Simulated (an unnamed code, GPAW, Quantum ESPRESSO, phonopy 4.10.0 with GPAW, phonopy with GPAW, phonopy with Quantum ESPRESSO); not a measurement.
# LiZnBr3 (Pm-3m): converging finite-displacement phonons, part 3 of 3

Wanted: convergence of finite-displacement phonons of LiZnBr3 (Pm-3m).

Quantum ESPRESSO 7.5; DFT PBE, scalar-relativistic, plane waves, JTH PAW pseudopotentials (first level; the others are named where they enter).

So far, highest optical zone-centre mode (no LO-TO term) (cm⁻¹): step 5 (force constants by phonopy, Quantum ESPRESSO PBE (own cell)) 146; step 10 (from forces to phonons, shift 0.001 Å, PBE, phonopy 4.10.0 with GPAW) 146; step 13 (force constants by phonopy, shift 0.005 Å, PBE, phonopy 4.10.0 with GPAW) 146; step 16 (from forces to phonons, shift 0.05 Å, PBE, phonopy 4.10.0 with GPAW) 146; step 19 (from forces to phonons, shift 0.1 Å, PBE, phonopy 4.10.0 with GPAW) 148.

The structure was built from a prototype and need not be the compound's stable phase.

**21. Displaced cells, shift 0.2 Å**

Level of this step: DFT PBE, scalar-relativistic, plane waves, GPAW PAW setups (GPAW).

File forces.py:

```python
import os
import numpy as np
from ase.io import read, write
from gpaw import GPAW, PW, FermiDirac
from glob import glob
from ase.parallel import parprint, world

def calculator(label):
    return GPAW(mode=PW(650), xc='PBE', kpts={'size': (6, 6, 6), 'gamma': True}, occupations=FermiDirac(0.1),
                convergence={'forces': 1e-4, 'density': 1e-7}, maxiter=200, txt=label + '.txt')

forces = []
for name in sorted(glob('POSCAR-*')):
    atoms = read(name, format='vasp')
    atoms.calc = calculator(name.replace('POSCAR', 'disp'))
    forces.append(atoms.get_forces())
    parprint(name, 'energy', round(atoms.get_potential_energy(), 6), 'eV  largest force', round(float(abs(forces[-1]).max()), 5), 'eV/A', flush=True)
if world.rank == 0:
    np.save('forces.npy', np.array(forces))
```

File POSCAR:

```
Li Zn Br
 1.0000000000000000
     5.2158419999999994    0.0000000000000000    0.0000000000000000
     0.0000000000000000    5.2158419999999994    0.0000000000000000
     0.0000000000000000    0.0000000000000000    5.2158419999999994
 Li  Zn  Br 
   1   1   3
Direct
  0.0000000000000000  0.0000000000000000  0.0000000000000000
  0.5000000000000000  0.5000000000000000  0.5000000000000000
  0.5000000000000000  0.5000000000000000  0.0000000000000000
  0.5000000000000000  0.0000000000000000  0.5000000000000000
  0.0000000000000000  0.5000000000000000  0.5000000000000000
```

File displace.py:

```python
import phonopy
from phonopy.interface.calculator import read_crystal_structure, write_supercells_with_displacements

cell, info = read_crystal_structure('POSCAR', interface_mode='vasp')
ph = phonopy.Phonopy(cell, supercell_matrix=[1, 1, 1], primitive_matrix='P')
ph.generate_displacements(distance=0.2)
write_supercells_with_displacements('vasp', ph.supercell, ph.supercells_with_displacements)
ph.save('phonopy_disp.yaml')
print(len(ph.supercells_with_displacements), 'displaced supercells of', len(ph.supercell), 'atoms')
```

The run is started by

```bash
python displace.py
mpirun -n 4 gpaw python forces.py
```

Log:

```text
POSCAR-001 energy -12.041212 eV  largest force 0.1494 eV/A
POSCAR-002 energy -12.002471 eV  largest force 0.51492 eV/A
POSCAR-003 energy -11.977693 eV  largest force 0.7035 eV/A
```

The largest force components lie between 0.15 and 0.70 eV/Å.

**22. Force constants by phonopy, shift 0.2 Å**

File phonons.py:

```python
import numpy as np
import phonopy

ph = phonopy.load('phonopy_disp.yaml', produce_fc=False, is_nac=False)
f = np.load('forces.npy')
ph.forces = f - f.mean(axis=1, keepdims=True)
ph.produce_force_constants()
ph.symmetrize_force_constants()
ph.run_qpoints([[0, 0, 0]])
print('THz', np.round(ph.qpoints.frequencies[0], 3))
ph.set_irreps([0, 0, 0], degeneracy_tolerance=0.05)
ph.show_irreps()
```

The run is started by

```bash
python phonons.py
```

Log:

```text
THz [-5.28  -5.28  -5.28  -0.722 -0.722 -0.722 -0.    -0.     0.     1.502
  1.502  1.502  4.69   4.69   4.69 ]

-------------------------------
  Irreducible representations
-------------------------------
q-point: [0. 0. 0.]
Point group: m-3m
Point group at q-point: m-3m

Original rotation matrices:

     1         2         3         4         5         6
 --------  --------  --------  --------  --------  --------
  1  0  0  -1  0  0   0 -1  0   0  1  0  -1  0  0   1  0  0
  0  1  0   0 -1  0   1  0  0  -1  0  0   0 -1  0   0  1  0
  0  0  1   0  0 -1   0  0  1   0  0 -1   0  0  1   0  0 -1

     7         8         9        10        11        12
 --------  --------  --------  --------  --------  --------
[...]
13        14        15        16        17        18
 --------  --------  --------  --------  --------  --------
[...]
37        38        39        40        41        42
[...]
43        44        45        46        47        48
[...]
Transformation matrix:

 1.000  0.000  0.000
 0.000  1.000  0.000
[...]
C2        sgd       C3        S6        C4        S4
[...]
C3        S6        C2        sgd       C3        S6
[...]
C4        S4        C3        S6        C4        S4
[...]
C3        S6        C2        sgd       C3        S6
 --------  --------  --------  --------  --------  --------
[...]
C2        sgd       C3        S6        C4        S4
 --------  --------  --------  --------  --------  --------
[...]
0  0 -1   0  0  1   0  0 -1   0  0  1   0  0 -1   0  0  1
  0 -1  0   0  1  0  -1  0  0   1  0  0   0  1  0   0 -1  0

Character table:

  1 (  -5.280): T1u
    ( 3,   0.0) ( 3, 180.0) ( 1,   0.0) ( 1, 180.0) ( 1, 180.0) ( 1,   0.0)
    ( 1,   0.0) ( 1, 180.0) ( 1, 180.0) ( 1,   0.0) ( 1, 180.0) ( 1,   0.0)
    ( 1, 180.0) ( 1,   0.0) ( 1, 180.0) ( 1,   0.0) ( 0,   0.0) ( 0,   0.0)
[...]
4 (  -0.722): T2u
[...]
7 (   0.000): T1u
[...]
10 (   1.502): T1u
[...]
13 (   4.690): T1u
[...]
( 0,   0.0) ( 0,   0.0) ( 1, 180.0) ( 1,   0.0) ( 0,   0.0) ( 0,   0.0)
    ( 1, 180.0) ( 1,   0.0) ( 0,   0.0) ( 0,   0.0) ( 1,   0.0) ( 1, 180.0)
```

The highest optical mode goes from 146 cm⁻¹ in the first run to 156 cm⁻¹ in the same cell.

**23. The two compared: Quantum ESPRESSO PBE JTH PAW 50 (own cell) and GPAW PBE 650, shift 0.2 A**

Numbers from this step:

```yaml
root_mean_square_difference: 36.37 cm⁻¹
largest_difference: 71.89 cm⁻¹
```

Optical modes, paired by symmetry label. Frequencies side by side, by row:

```tsv
q (reciprocal lattice)	mode	Quantum ESPRESSO PBE JTH PAW 50 (own cell) (cm⁻¹)	GPAW PBE 650, shift 0.2 A (cm⁻¹)
0 0 0	1	-177.6	-176.1
0 0 0	2	-177.6	-176.1
0 0 0	3	-177.6	-176.1
0 0 0	4	-27.96	-24.08
0 0 0	5	-27.96	-24.08
0 0 0	6	-27.96	-24.08
0 0 0	7	-21.77	50.12
0 0 0	8	-21.77	50.12
0 0 0	9	-21.77	50.12
0 0 0	13	146.1	156.4
0 0 0	14	146.1	156.4
0 0 0	15	146.1	156.4
```

The largest difference on the solved modes is 71.9 cm⁻¹, 40 % of the first level's largest frequency in size, on a mode that goes from 22i to 50 cm⁻¹.

**24. The ladder**

Results are set side by side.

Optical modes at the zone centre, no LO-TO term. Levels:

```tsv
level	volume (Å³/atom)	highest (cm⁻¹)	median (cm⁻¹)	lowest optical (cm⁻¹)	imaginary modes
Quantum ESPRESSO PBE JTH PAW 50 (own cell)	28.38	146.1	-24.9	-177.6	9
GPAW PBE 650, shift 0.02 A	28.38	145.8	-0.6	-177.7	6
GPAW PBE 650, shift 0.001 A	28.38	145.7	-0.9	-177.7	6
GPAW PBE 650, shift 0.005 A	28.38	145.7	-0.8	-177.7	6
GPAW PBE 650, shift 0.05 A	28.38	146.3	0.6	-177.6	6
GPAW PBE 650, shift 0.1 A	28.38	148.3	4	-177.3	6
GPAW PBE 650, shift 0.2 A	28.38	156.4	13	-176.1	6
```

The highest mode spans 145.7 to 156.4 cm⁻¹ over the rows.

**25. What came out**

```json
{
 "space group after relaxation": "Pm-3m",
 "highest and lowest optical mode, Quantum ESPRESSO PBE JTH PAW 50 (own cell)": "146 and -178 cm⁻¹",
 "highest and lowest optical mode, GPAW PBE 650, shift 0.02 A": "146 and -178 cm⁻¹",
 "highest and lowest optical mode, GPAW PBE 650, shift 0.001 A": "146 and -178 cm⁻¹",
 "highest and lowest optical mode, GPAW PBE 650, shift 0.005 A": "146 and -178 cm⁻¹",
 "highest and lowest optical mode, GPAW PBE 650, shift 0.05 A": "146 and -178 cm⁻¹",
 "highest and lowest optical mode, GPAW PBE 650, shift 0.1 A": "148 and -177 cm⁻¹",
 "highest and lowest optical mode, GPAW PBE 650, shift 0.2 A": "156 and -176 cm⁻¹",
 "highest optical zone-centre mode (no LO-TO term) (first level)": "146.1 cm⁻¹"
}
```

In words: Beside shift 0.02 A, shift 0.001 A and shift 0.005 A hold all modes within the tolerance of 2 cm⁻¹, while shift 0.2 A moves one by 25.6 cm⁻¹. Against the plane-wave reference shift 0.02 A misses by 13 % of its largest frequency in size (root mean square), an offset that the series doesn't resolve (program, basis, potentials). With Quantum ESPRESSO PBE the optical modes of LiZnBr3 at the zone centre run from 178i to 146 cm⁻¹, so the structure is a saddle point at this level. Without the LO-TO term the highest polar mode is the transverse one. Every level has imaginary modes at the zone centre, so this structure is a saddle point. All members share one cell. Only the limit of small shifts gives harmonic frequencies; anharmonic terms grow as the square of the shift, soonest in soft modes. Linewidths and thermal expansion are left out. The structure is a hypothetical one, built on a prototype. The electrons are smeared by 0.1 eV in the forces, which acts like an electron temperature; in a metal or semimetal, modes can move by several per cent with it and with the k mesh.

[Host names and launcher messages were left out of these logs when they were recorded.]

[Logs are printed without paths, hosts, clocks, repeated set-up lines and the standing remarks that a program may print on its own settings, such as how far it seeks lower states.]

[Hosts, paths, dates, database ids (printed as entryN), source tags and the programs' standing remarks are cut or masked in the printed files.]
